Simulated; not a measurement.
Computed results, one entry a study. Some values are withheld and marked by numbers in brackets.

**Si(111) with OH on 50 % of the top atoms and H on the rest: bands and core levels**

The cell holds 34 atoms: 8 H, 2 O and 24 Si. Its edges and angles: a = 7.679 Å, b = 7.679 Å, c = 24.634 Å, α = 90.0°, β = 90.0°, γ = 60.0°. It derives from Si. How the cell was made: terminated face; group: OH; share of top atoms: 0.5; rest: H; oxygen in back bonds: 0; lower face: H.; then relaxed. Regions: ad, 6 atoms (2 O and 4 H); L1, 4 atoms (4 Si); L2, 4 atoms (4 Si); L3, 4 atoms (4 Si); mid, 4 atoms (4 Si); rest, 12 atoms (8 Si and 4 H). Vacuum lies along c.

```
method                        : DFT, PBE, plane-wave PAW, scalar-relativistic; PAW set soft_1 (and 1 further level or step)
program                       : unnamed code
settings of one run           : cutoff 420 eV, 3×3×1 k-mesh, Fermi-Dirac occupations, smearing width 0.02 eV, photon energies (21.2, 100, 1486.7, 9251.7) eV, gaussian fwhm 0.15 eV, lorentzian fwhm at zero 0.05 eV, lorentzian slope 0.05 eV per eV, sample temperature 20 K, light unpolarised, analyser angle 45 deg from the beam (unpolarised) or the polarisation (linear), emission gaussian fwhm 0.3 eV, DOS method Gaussian, spectral half width 0.1 eV, supercell matrix ([2, 0, 0], [0, 2, 0], [0, 0, 1]), paw, dipole on, PAW set soft 1
cost                          : 3 runs, 3.7 min in all on 4 threads of Intel Xeon Platinum 8488C (Sapphire Rapids), shared host (the runs of this entry)
notes                         : The program’s warnings: xc potential rough in thin density. The affinity uses the Kohn–Sham gap, which is too small, so the true affinity is lower and the true ionisation potential usually higher.
ionisation potential          : [1]
electron affinity (Kohn–Sham) : 3.47 eV (slab's lowest empty level against the upper vacuum)
```

Fill in the bracketed values.

[1] ionisation potential (Si12H4O): 4.52 eV (upper face; lower face 4.62 eV). The valence top of Si(111) with OH on 50 % of the top atoms and H on the rest lies 4.52 eV (upper face; lower face 4.62 eV) below the vacuum and the lowest empty level 3.47 eV below the vacuum of the upper face.

[Logs are printed without paths, hosts, clocks, repeated set-up lines and the standing remarks that a program may print on its own settings, such as how far it seeks lower states.]

[Hosts, paths, dates, database ids (printed as entryN), source tags and the programs' standing remarks are cut or masked in the printed files.]

[Maps of the electrostatic potential energy from the program leave out the sawtooth potential of an applied field or a dipole correction, so their vacuum need not be flat; work functions include it.]
